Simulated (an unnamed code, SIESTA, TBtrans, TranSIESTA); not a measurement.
## two W(110) faces with their outer planes 3.9 Å apart: electron transport

Which level of theory is enough for the transmission of two W(110) faces with their outer planes 3.9 Å apart? The current runs along the third cell vector; the first and last atoms are layers of the leads.

Calculated with SIESTA 5.4.2, TranSIESTA 5.4.2, TBtrans 5.4.2 and the unnamed code; PBE, numerical atomic orbitals (DZP), PseudoDojo norm-conserving files converted to PSML; other levels are named step by step, in the first sound run; inputs show where later runs differ.

Most raw output is cut from this account.

### Step 1. The starting structure

The cell holds 12 atoms: 12 W. Its edges and angles: a = 3.180 Å, b = 2.754 Å, c = 28.635 Å, α = 90.0°, β = 90.0°, γ = 54.7°. Regions: left electrode layer, 4 atoms (4 W); scattering region, 4 atoms (4 W); right electrode layer, 4 atoms (4 W). The structure's axis is c.

Coordinates:

```xyz
12
Lattice="3.1800 0.0000 0.0000 1.5900 2.2486 0.0000 0.0000 0.0000 28.6346" Properties=species:S:1:pos:R:3 pbc="T T T"
W     0.0000    0.0000    1.1243
W     1.5900    0.0000    3.3729
W     0.0000    0.0000    5.6215
W     1.5900    0.0000    7.8701
W     0.0000    0.0000   10.1187
W     1.5900    0.0000   12.3673
W     0.0000    0.0000   16.2673
W     1.5900    0.0000   18.5159
W     0.0000    0.0000   20.7645
W     1.5900    0.0000   23.0131
W     0.0000    0.0000   25.2617
W     1.5900    0.0000   27.5103
```

### Step 2. Bulk run of the lead

First the electrode alone: a periodic run of one principal layer, saved for the self-energies. Its Fermi level is the reference for all that follows.

ELEC.fdf reads:

```
SystemLabel ELEC
NumberOfAtoms 4
NumberOfSpecies 1
%block ChemicalSpeciesLabel
  1 74 W
%endblock ChemicalSpeciesLabel
LatticeConstant 1.0 Ang
%block LatticeVectors
  3.180000 0.000000 0.000000
  1.590000 2.248600 0.000000
  0.000000 0.000000 8.994398
%endblock LatticeVectors
AtomicCoordinatesFormat Ang
%block AtomicCoordinatesAndAtomicSpecies
  0.000000 0.000000 1.124300 1
  1.590000 0.000000 3.372899 1
  0.000000 0.000000 5.621499 1
  1.590000 0.000000 7.870098 1
%endblock AtomicCoordinatesAndAtomicSpecies
XC.Functional GGA
XC.Authors PBE
PAO.BasisSize DZP
PAO.EnergyShift 0.01 Ry
PAO.SplitNorm 0.15
Mesh.Cutoff 300 Ry
ElectronicTemperature 300 K
Spin non-polarized
MaxSCFIterations 200
SCF.MustConverge true
SCF.DM.Tolerance 0.0001
SCF.H.Tolerance 0.001 eV
SCF.Mixer.Method Pulay
SCF.Mixer.Weight 0.05
SCF.Mixer.History 10
WriteMullikenPop 1
%block kgrid.MonkhorstPack
  8 0 0 0.0
  0 10 0 0.0
  0 0 12 0.0
%endblock kgrid.MonkhorstPack
Diag.ParallelOverK true
TS.HS.Save true
TS.DE.Save true
```

Run with:

```sh
$ OMP_NUM_THREADS=1 mpirun -n 4 siesta ELEC.fdf > dzp.lead.out
```

Numbers from this step:

* free energy: -8252.8352 eV
* Fermi energy: -2.879 eV
* orbitals: 76
* largest coupling past the next principal layer: 0 eV

SIESTA lists orbital radii in bohr. The longest on the lead's atoms, 6.68 bohr, is 3.54 Å, so two such orbitals overlap up to 7.07 Å; the nearest atoms of layers two apart are 11.35 Å apart. The projectors of the pseudopotentials let the Hamiltonian reach a little farther than the overlap.

A principal layer may touch only the next one. The stored Hamiltonian has no element past the next layer.

### Step 3. The junction at zero bias, case PBE, DZP

This step: PBE, numerical atomic orbitals (DZP), PseudoDojo norm-conserving files converted to PSML; open system by non-equilibrium Green functions (TranSIESTA 5.4.2).

Now the junction itself. A periodic cycle gives a start, then the density is found from Green functions with open boundaries, summed on a complex contour that starts below the deepest valence shell.

DEV.fdf reads:

```
SystemLabel DEV
NumberOfAtoms 12
NumberOfSpecies 1
%block ChemicalSpeciesLabel
  1 74 W
%endblock ChemicalSpeciesLabel
LatticeConstant 1.0 Ang
%block LatticeVectors
  3.180000 0.000000 0.000000
  1.590000 2.248600 0.000000
  0.000000 0.000000 28.634595
%endblock LatticeVectors
AtomicCoordinatesFormat Ang
%block AtomicCoordinatesAndAtomicSpecies
  0.000000 0.000000 1.124300 1
  1.590000 0.000000 3.372899 1
  0.000000 0.000000 5.621499 1
  1.590000 0.000000 7.870098 1
  0.000000 0.000000 10.118698 1
  1.590000 0.000000 12.367298 1
  0.000000 0.000000 16.267298 1
  1.590000 0.000000 18.515897 1
  0.000000 0.000000 20.764497 1
  1.590000 0.000000 23.013096 1
  0.000000 0.000000 25.261696 1
  1.590000 0.000000 27.510295 1
%endblock AtomicCoordinatesAndAtomicSpecies
XC.Functional GGA
XC.Authors PBE
PAO.BasisSize DZP
PAO.EnergyShift 0.01 Ry
PAO.SplitNorm 0.15
Mesh.Cutoff 300 Ry
ElectronicTemperature 300 K
Spin non-polarized
MaxSCFIterations 200
SCF.MustConverge true
SCF.DM.Tolerance 0.002
SCF.H.Tolerance 0.03 eV
TS.SCF.DM.Tolerance 0.0001
TS.SCF.H.Tolerance 2.205e-04 Ry
SCF.Mixer.Method Pulay
SCF.Mixer.Weight 0.05
SCF.Mixer.History 10
WriteMullikenPop 1
%block kgrid.MonkhorstPack
  8 0 0 0.0
  0 10 0 0.0
  0 0 2 0.0
%endblock kgrid.MonkhorstPack
%block TS.Elecs
  Left
  Right
%endblock TS.Elecs
%block TS.Elec.Left
  HS ELEC.TSHS
  DM-init bulk
  chemical-potential Left
  semi-inf-direction -A3
  electrode-position 1
  bulk true
  Eta 0.0001 eV
  Out-of-core true
  tbt.Out-of-core false
%endblock TS.Elec.Left
%block TS.Elec.Right
  HS ELEC.TSHS
  DM-init bulk
  chemical-potential Right
  semi-inf-direction +A3
  electrode-position end -1
  bulk true
  Eta 0.0001 eV
  Out-of-core true
  tbt.Out-of-core false
%endblock TS.Elec.Right
%block TS.ChemPots
  Left
  Right
%endblock TS.ChemPots
%block TS.ChemPot.Left
  mu V/2
  contour.eq
    begin
      C-Left
      T-Left
    end
%endblock TS.ChemPot.Left
%block TS.Contour.C-Left
  part circle
  from -100.0 eV + V/2 to -10 kT + V/2
  points 40
  method g-legendre
%endblock TS.Contour.C-Left
%block TS.Contour.T-Left
  part tail
  from prev to inf
  points 10
  method g-fermi
%endblock TS.Contour.T-Left
%block TS.ChemPot.Right
  mu -V/2
  contour.eq
    begin
      C-Right
      T-Right
    end
%endblock TS.ChemPot.Right
%block TS.Contour.C-Right
  part circle
  from -100.0 eV - V/2 to -10 kT - V/2
  points 40
  method g-legendre
%endblock TS.Contour.C-Right
%block TS.Contour.T-Right
  part tail
  from prev to inf
  points 10
  method g-fermi
%endblock TS.Contour.T-Right
TS.Elecs.Neglect.Principal true
TS.Contours.Eq.Pole 2.5 eV
%block TS.Contours.nEq
  neq
%endblock TS.Contours.nEq
%block TS.Contour.nEq.neq
  part line
  from -|V|/2 - 5 kT to |V|/2 + 5 kT
  delta 0.02 eV
  method mid-rule
%endblock TS.Contour.nEq.neq
Diag.ParallelOverK true
SaveElectrostaticPotential true
DM.UseSaveDM true
SolutionMethod transiesta
TS.Voltage 0 eV
TS.SCF.dQ.Converge false
TS.Contours.nEq.Eta 0.005 eV
```

Run with:

```sh
$ OMP_NUM_THREADS=1 mpirun -n 4 siesta DEV.fdf > dzp.scf0.out
```

This step gave:

- orbitals: 228
- excess charge of the open region: 0.00116 e

The open region is not held to a fixed charge; it ends 0.0012 electron over neutrality, which is small.

### Step 4. Transmission at zero bias, case PBE, DZP

This step: PBE, numerical atomic orbitals (DZP), PseudoDojo norm-conserving files converted to PSML; open system by non-equilibrium Green functions (TBtrans 5.4.2).

With the Hamiltonian fixed, the transmission follows on an energy grid along the real axis; no further self-consistency is needed.

TBT.fdf reads:

```
TS.Voltage 0 eV
%block TBT.k
  16 0 0 0.0
  0 18 0 0.0
  0 0 1 0.0
%endblock TBT.k
%block TBT.Contour.line
  from -1.02 eV to 1.02 eV
  delta 0.04 eV
  method mid-rule
%endblock TBT.Contour.line
TBT.T.Bulk true
TBT.DOS.Gf true
TBT.T.Eig 0
TBT.Elecs.Eta 0.0001 eV
%include DEV.fdf
```

Run with:

```sh
$ OMP_NUM_THREADS=1 mpirun -n 4 tbtrans TBT.fdf > dzp.tbt0.out
```

This step gave:

```yaml
transmission_at_the_fermi_level: 0.1509
open_channels_of_the_lead: 0.8950
conductance: 0.1496 G₀
conductance_per_area: 1.62e14 S/m²
```

One spin. Table of transmission by energy, zero at the Fermi level:

| energy (eV) | transmission |
| --- | --- |
| -1.000 | 0.203 |
| -0.920 | 0.195 |
| -0.880 | 0.188 |
| -0.800 | 0.179 |
| -0.720 | 0.168 |
| -0.640 | 0.148 |
| -0.600 | 0.135 |
| -0.520 | 0.124 |
| -0.440 | 0.132 |
| -0.360 | 0.133 |
| -0.320 | 0.134 |
| -0.240 | 0.122 |
| -0.160 | 0.133 |
| -0.120 | 0.140 |
| -0.040 | 0.134 |
| 0.000 | 0.151 |
| 0.040 | 0.158 |
| 0.120 | 0.174 |
| 0.160 | 0.185 |
| 0.240 | 0.187 |
| 0.320 | 0.234 |
| 0.360 | 0.240 |
| 0.440 | 0.279 |
| 0.520 | 0.283 |
| 0.600 | 0.291 |
| 0.640 | 0.316 |
| 0.720 | 0.341 |
| 0.800 | 0.371 |
| 0.880 | 0.378 |
| 0.920 | 0.380 |
| 1.000 | 0.399 |

At the mean Fermi level; k in fractions of b1, b2. Transmission by k, the first 40 of 146 rows:

| k1 | k2 | weight | t |
| --- | --- | --- | --- |
| -0.4375 | -8.92e-18 | 0.006944 | 0.1976 |
| -0.375 | -1.84e-17 | 0.006944 | 1.96e-9 |
| -0.3125 | 9.72e-18 | 0.006944 | 3.55e-12 |
| -0.25 | 2.68e-19 | 0.006944 | 1.59e-10 |
| -0.1875 | -9.18e-18 | 0.006944 | 0.1307 |
| -0.125 | 1.34e-19 | 0.006944 | 0.1079 |
| -0.0625 | 6.71e-20 | 0.006944 | 0.4344 |
| 0 | 0 | 0.003472 | 0.6639 |
| 0.5 | -5.37e-19 | 0.003472 | 0.2571 |
| -0.4375 | 0.05556 | 0.006944 | 0.1291 |
| -0.375 | 0.05556 | 0.006944 | 2.20e-8 |
| -0.3125 | 0.05556 | 0.006944 | 2.04e-11 |
| -0.25 | 0.05556 | 0.006944 | 1.22e-11 |
| -0.1875 | 0.05556 | 0.006944 | 1.87e-9 |
| -0.125 | 0.05556 | 0.006944 | 0.2202 |
| -0.0625 | 0.05556 | 0.006944 | 0.03238 |
| 0 | 0.05556 | 0.006944 | 0.001322 |
| 0.0625 | 0.05556 | 0.006944 | 0.498 |
| 0.125 | 0.05556 | 0.006944 | 0.02114 |
| 0.1875 | 0.05556 | 0.006944 | 0.3198 |
| 0.25 | 0.05556 | 0.006944 | 0.01253 |
| 0.3125 | 0.05556 | 0.006944 | 5.93e-11 |
| 0.375 | 0.05556 | 0.006944 | 7.50e-12 |
| 0.4375 | 0.05556 | 0.006944 | 2.31e-8 |
| 0.5 | 0.05556 | 0.006944 | 0.1934 |
| -0.4375 | 0.1111 | 0.006944 | 9.01e-7 |
| -0.375 | 0.1111 | 0.006944 | 4.98e-10 |
| -0.3125 | 0.1111 | 0.006944 | 2.78e-11 |
| -0.25 | 0.1111 | 0.006944 | 2.73e-11 |
| -0.1875 | 0.1111 | 0.006944 | 1.30e-9 |
| -0.125 | 0.1111 | 0.006944 | 0.03712 |
| -0.0625 | 0.1111 | 0.006944 | 0.8946 |
| 0 | 0.1111 | 0.006944 | 0.9125 |
| 0.0625 | 0.1111 | 0.006944 | 0.02285 |
| 0.125 | 0.1111 | 0.006944 | 0.07207 |
| 0.1875 | 0.1111 | 0.006944 | 0.2826 |
| 0.25 | 0.1111 | 0.006944 | 0.6357 |
| 0.3125 | 0.1111 | 0.006944 | 0.02973 |
| 0.375 | 0.1111 | 0.006944 | 0.01202 |
| 0.4375 | 0.1111 | 0.006944 | 0.006343 |

Mulliken DOS an atom, one spin over height of the atomic layer and energy from the Fermi level.

Ten even steps from '0' (0.103 states/eV) to '9' (0.586 states/eV), each cell a mean:
```
6776
6776
6776
5775
5885
4774
3553
2552
2442
2552
2992
1221
1221
0330
0440
0330
0330
0440
0440
0440
1331
2332
```
Columns: height of the atomic layer (Å) from 10.1 to 18.5 (not evenly spaced); rows upwards: energy from the Fermi level (eV) from -1 to 1.

One spin. The open channels of the lead by energy, zero at the Fermi level:

energy (eV), open channels of the lead and a bar from the least value:
```
   -1.000       0.81 #####
   -0.920       0.85 ######
   -0.800       0.85 ######
   -0.720       0.81 ####
   -0.600       0.77 ###
   -0.520       0.72 ##
   -0.440       0.71 #
   -0.320       0.67 
   -0.240       0.74 ##
   -0.160       0.78 ###
   -0.040       0.87 #######
    0.000       0.90 #######
    0.040       0.92 ########
    0.160       0.97 ##########
    0.240       0.96 ##########
    0.320       1.05 #############
    0.440       1.32 #####################
    0.520       1.29 ####################
    0.600       1.36 #######################
    0.720       1.42 #########################
    0.800       1.48 ###########################
    0.920       1.53 ############################
    1.000       1.58 ##############################
```

One spin; device region. Table of density of states, device by energy, zero at the Fermi level; read off at these points:

| energy (eV) | density of states, device (states/eV) |
| --- | --- |
| -1.000 | 1.06 |
| -0.920 | 0.860 |
| -0.880 | 0.979 |
| -0.800 | 0.841 |
| -0.720 | 1.00 |
| -0.640 | 0.642 |
| -0.600 | 1.12 |
| -0.520 | 0.573 |
| -0.440 | 0.809 |
| -0.360 | 0.655 |
| -0.320 | 1.07 |
| -0.240 | 0.818 |
| -0.160 | 0.692 |
| -0.120 | 0.811 |
| -0.040 | 0.821 |
| 0.000 | 0.853 |
| 0.040 | 2.04 |
| 0.120 | 1.17 |
| 0.160 | 1.18 |
| 0.240 | 1.04 |
| 0.320 | 1.19 |
| 0.360 | 1.29 |
| 0.440 | 1.37 |
| 0.480 | 1.88 |
| 0.520 | 1.44 |
| 0.600 | 1.48 |
| 0.640 | 2.14 |
| 0.720 | 1.56 |
| 0.800 | 1.63 |
| 0.880 | 1.68 |
| 0.920 | 1.72 |
| 1.000 | 1.80 |

The conductance is 0.150 G0. By hand: With G0 = 2e²/h = 77.48 µS, G = 0.150 × 77.48 µS = 11.6 µS, a resistance of 86.3 kΩ a cell. Per area that is a resistance of 0.00617 Ω µm², or 5.14 fΩ m² once the contact resistance of the lead's 0.8964 channels (thermal mean) is taken off.

### Step 5. The same cell by plane waves

This step: PBE, plane waves with PAW; transmission by layers (unnamed code).

Plane waves have no basis tied to the atoms, so this run checks the orbital bases from outside. It uses PAW potentials and a periodic cell whose end atoms stand for the leads. Level: PBE, plane waves with PAW; transmission by layers.

input.yaml reads:

```yaml
crystal:
  lattice:
    - [3.18, 0.0, 0.0]
    - [1.59, 2.2485995642, 0.0]
    - [0.0, 0.0, 28.6345952059]
  atoms:
    - { symbol: W, position: [0.0, 0.0, 0.0392636869] }
    - { symbol: W, position: [0.5, 0.0, 0.1177910608] }
    - { symbol: W, position: [0.0, 0.0, 0.1963184347] }
    - { symbol: W, position: [0.5, 0.0, 0.2748458086] }
    - { symbol: W, position: [0.0, 0.0, 0.3533731825] }
    - { symbol: W, position: [0.5, 0.0, 0.4319005564] }
    - { symbol: W, position: [0.0, 0.0, 0.5680994436] }
    - { symbol: W, position: [0.5, 0.0, 0.6466268175] }
    - { symbol: W, position: [0.0, 0.0, 0.7251541914] }
    - { symbol: W, position: [0.5, 0.0, 0.8036815653] }
    - { symbol: W, position: [0.0, 0.0, 0.8822089392] }
    - { symbol: W, position: [0.5, 0.0, 0.9607363131] }
kpoints:
  mp_grid: { grid: [8, 10, 1] }
hamiltonian:
  xc: pbe
scf:
  occupations: { method: fermi_dirac, width: 0.05 }
output:
  transmission: { leads: [[0, 2]], e_range: [-1.0, 1.0], de: 0.04, kmesh: [16, 18] }
  write_potential: true
  write_density: true
  volumetric_format: npy
```

Run with:

```sh
$ dft run input.yaml --threads 4 --pin off --max-ram 8192MiB --backend cpu --events-out ev --progress --plain --runs-dir out
```

Elapsed: 2.4 min, on 4 threads; peak memory 1.1 GiB; 7.1 min of CPU time.

This step gave:

* free energy: -124615.4395 eV
* transmission at the Fermi level: 0.1521

One spin. Transmission against energy, zero at the Fermi level:

| energy (eV) | transmission |
| --- | --- |
| -1.000 | 0.216 |
| -0.920 | 0.205 |
| -0.800 | 0.192 |
| -0.720 | 0.173 |
| -0.600 | 0.136 |
| -0.520 | 0.124 |
| -0.440 | 0.130 |
| -0.320 | 0.127 |
| -0.240 | 0.119 |
| -0.160 | 0.130 |
| -0.040 | 0.153 |
| 0.000 | 0.152 |
| 0.040 | 0.159 |
| 0.160 | 0.181 |
| 0.240 | 0.203 |
| 0.320 | 0.235 |
| 0.440 | 0.276 |
| 0.520 | 0.276 |
| 0.600 | 0.303 |
| 0.720 | 0.348 |
| 0.800 | 0.376 |
| 0.920 | 0.386 |
| 1.000 | 0.405 |

One spin. Open channels of the lead against energy, zero at the Fermi level:

| energy (eV) | open channels of the lead |
| --- | --- |
| -1.000 | 0.812 |
| -0.920 | 0.847 |
| -0.880 | 0.847 |
| -0.800 | 0.854 |
| -0.720 | 0.785 |
| -0.640 | 0.778 |
| -0.600 | 0.75 |
| -0.520 | 0.715 |
| -0.440 | 0.708 |
| -0.360 | 0.688 |
| -0.320 | 0.681 |
| -0.240 | 0.729 |
| -0.160 | 0.785 |
| -0.120 | 0.812 |
| -0.040 | 0.882 |
| 0.000 | 0.910 |
| 0.040 | 0.948 |
| 0.120 | 0.986 |
| 0.160 | 0.986 |
| 0.240 | 0.979 |
| 0.320 | 1.12 |
| 0.360 | 1.17 |
| 0.440 | 1.28 |
| 0.520 | 1.29 |
| 0.600 | 1.34 |
| 0.640 | 1.35 |
| 0.720 | 1.43 |
| 0.800 | 1.51 |
| 0.880 | 1.53 |
| 0.920 | 1.53 |
| 1.000 | 1.58 |

The transmission at the Fermi level is 0.152.

The transmission at the Fermi level comes to 0.152.

### Step 6. The junction at zero bias, case basis SZP

This step: PBE, numerical atomic orbitals (SZP), PseudoDojo norm-conserving files converted to PSML; open system by non-equilibrium Green functions (TranSIESTA 5.4.2).

Changed here: basis SZP. A smaller basis is cheaper as a rule and a larger one more complete; the conductance shows what that is worth. The electrode was run again at this level first.

DEV.fdf, as its differences from that of step 3:

```diff
@@ -29,3 +29,3 @@
 XC.Authors PBE
-PAO.BasisSize DZP
+PAO.BasisSize SZP
 PAO.EnergyShift 0.01 Ry
```

Run with:

```sh
$ OMP_NUM_THREADS=1 mpirun -n 4 siesta DEV.fdf > szp.scf0.out
```

The open region is not held to a fixed charge; it ends 4.6e-4 electron over neutrality, which is small.

### Step 7. Transmission at zero bias, case basis SZP

This step: PBE, numerical atomic orbitals (SZP), PseudoDojo norm-conserving files converted to PSML; open system by non-equilibrium Green functions (TBtrans 5.4.2).

TBT.fdf is that of step 4.

Run with:

```sh
$ OMP_NUM_THREADS=1 mpirun -n 4 tbtrans TBT.fdf > szp.tbt0.out
```

One spin. Transmission against energy, zero at the Fermi level:

| energy (eV) | transmission |
| --- | --- |
| -1.000 | 0.184 |
| -0.920 | 0.182 |
| -0.800 | 0.171 |
| -0.720 | 0.160 |
| -0.600 | 0.120 |
| -0.520 | 0.121 |
| -0.440 | 0.129 |
| -0.320 | 0.134 |
| -0.240 | 0.120 |
| -0.160 | 0.127 |
| -0.040 | 0.129 |
| 0.000 | 0.134 |
| 0.040 | 0.140 |
| 0.160 | 0.159 |
| 0.240 | 0.172 |
| 0.320 | 0.213 |
| 0.440 | 0.263 |
| 0.520 | 0.276 |
| 0.600 | 0.281 |
| 0.720 | 0.324 |
| 0.800 | 0.355 |
| 0.920 | 0.376 |
| 1.000 | 0.388 |

The conductance is 0.136 G0, 9.1 % under that of the case PBE, DZP. Per area that is a resistance of 0.00678 Ω µm², or 5.68 fΩ m² once the contact resistance of the lead's 0.8393 channels (thermal mean) is taken off.

### Step 8. The junction at zero bias, case basis DZ

This step: PBE, numerical atomic orbitals (DZ), PseudoDojo norm-conserving files converted to PSML; open system by non-equilibrium Green functions (TranSIESTA 5.4.2).

Changed here: basis DZ. A smaller basis is cheaper as a rule and a larger one more complete; the conductance shows what that is worth. The electrode was run again at this level first.

DEV.fdf, as its differences from that of step 6:

```diff
@@ -29,3 +29,3 @@
 XC.Authors PBE
-PAO.BasisSize SZP
+PAO.BasisSize DZ
 PAO.EnergyShift 0.01 Ry
```

Run with:

```sh
$ OMP_NUM_THREADS=1 mpirun -n 4 siesta DEV.fdf > dz.scf0.out
```

The open region is not held to a fixed charge; it ends 0.0043 electron under neutrality, which is small.

### Step 9. T(E) at 0 V, case basis DZ

This step: PBE, numerical atomic orbitals (DZ), PseudoDojo norm-conserving files converted to PSML; open system by non-equilibrium Green functions (TBtrans 5.4.2).

TBT.fdf is that of step 7.

Run with:

```sh
$ OMP_NUM_THREADS=1 mpirun -n 4 tbtrans TBT.fdf > dz.tbt0.out
```

One spin. Table of transmission by energy, zero at the Fermi level:

| energy (eV) | transmission |
| --- | --- |
| -1.000 | 0.223 |
| -0.960 | 0.222 |
| -0.880 | 0.232 |
| -0.840 | 0.229 |
| -0.800 | 0.229 |
| -0.760 | 0.236 |
| -0.720 | 0.231 |
| -0.680 | 0.224 |
| -0.640 | 0.210 |
| -0.560 | 0.216 |
| -0.520 | 0.222 |
| -0.440 | 0.231 |
| -0.400 | 0.238 |
| -0.360 | 0.230 |
| -0.280 | 0.229 |
| -0.240 | 0.241 |
| -0.200 | 0.245 |
| -0.120 | 0.249 |
| -0.080 | 0.258 |
| -0.040 | 0.255 |
| 0.000 | 0.267 |
| 0.040 | 0.276 |
| 0.080 | 0.271 |
| 0.120 | 0.284 |
| 0.200 | 0.314 |
| 0.240 | 0.334 |
| 0.280 | 0.353 |
| 0.360 | 0.383 |
| 0.400 | 0.381 |
| 0.440 | 0.390 |
| 0.520 | 0.395 |
| 0.560 | 0.399 |
| 0.640 | 0.426 |
| 0.680 | 0.435 |
| 0.720 | 0.446 |
| 0.800 | 0.454 |
| 0.840 | 0.457 |
| 0.880 | 0.462 |
| 0.960 | 0.457 |
| 1.000 | 0.475 |

The conductance is 0.266 G0, 1.8 times that of the case PBE, DZP. Per area that is a resistance of 0.00347 Ω µm², or 2.65 fΩ m² once the contact resistance of the lead's 1.128 channels (thermal mean) is taken off.

### Step 10. The junction at zero bias, case energy shift 0.02 Ry

This step: PBE, numerical atomic orbitals (DZP), PseudoDojo norm-conserving files converted to PSML; open system by non-equilibrium Green functions (TranSIESTA 5.4.2).

Changed here: energy shift 0.02 Ry. The energy shift sets how far the orbitals reach: a smaller one gives longer tails, which matter for tunnelling. The electrode was run again at this level first.

DEV.fdf, as its differences from that of step 8:

```diff
@@ -29,4 +29,4 @@
 XC.Authors PBE
-PAO.BasisSize DZ
-PAO.EnergyShift 0.01 Ry
+PAO.BasisSize DZP
+PAO.EnergyShift 0.02 Ry
 PAO.SplitNorm 0.15
```

Run with:

```sh
$ OMP_NUM_THREADS=1 mpirun -n 4 siesta DEV.fdf > short.scf0.out
```

The open region is not held to a fixed charge; it ends 6.3e-4 electron over neutrality, which is small.

[end of part 1 of 2]

[Logs are printed without paths, hosts, clocks, repeated set-up lines and the standing remarks that a program may print on its own settings, such as how far it seeks lower states.]

[Hosts, paths, dates, database ids (printed as entryN), source tags and the programs' standing remarks are cut or masked in the printed files.]
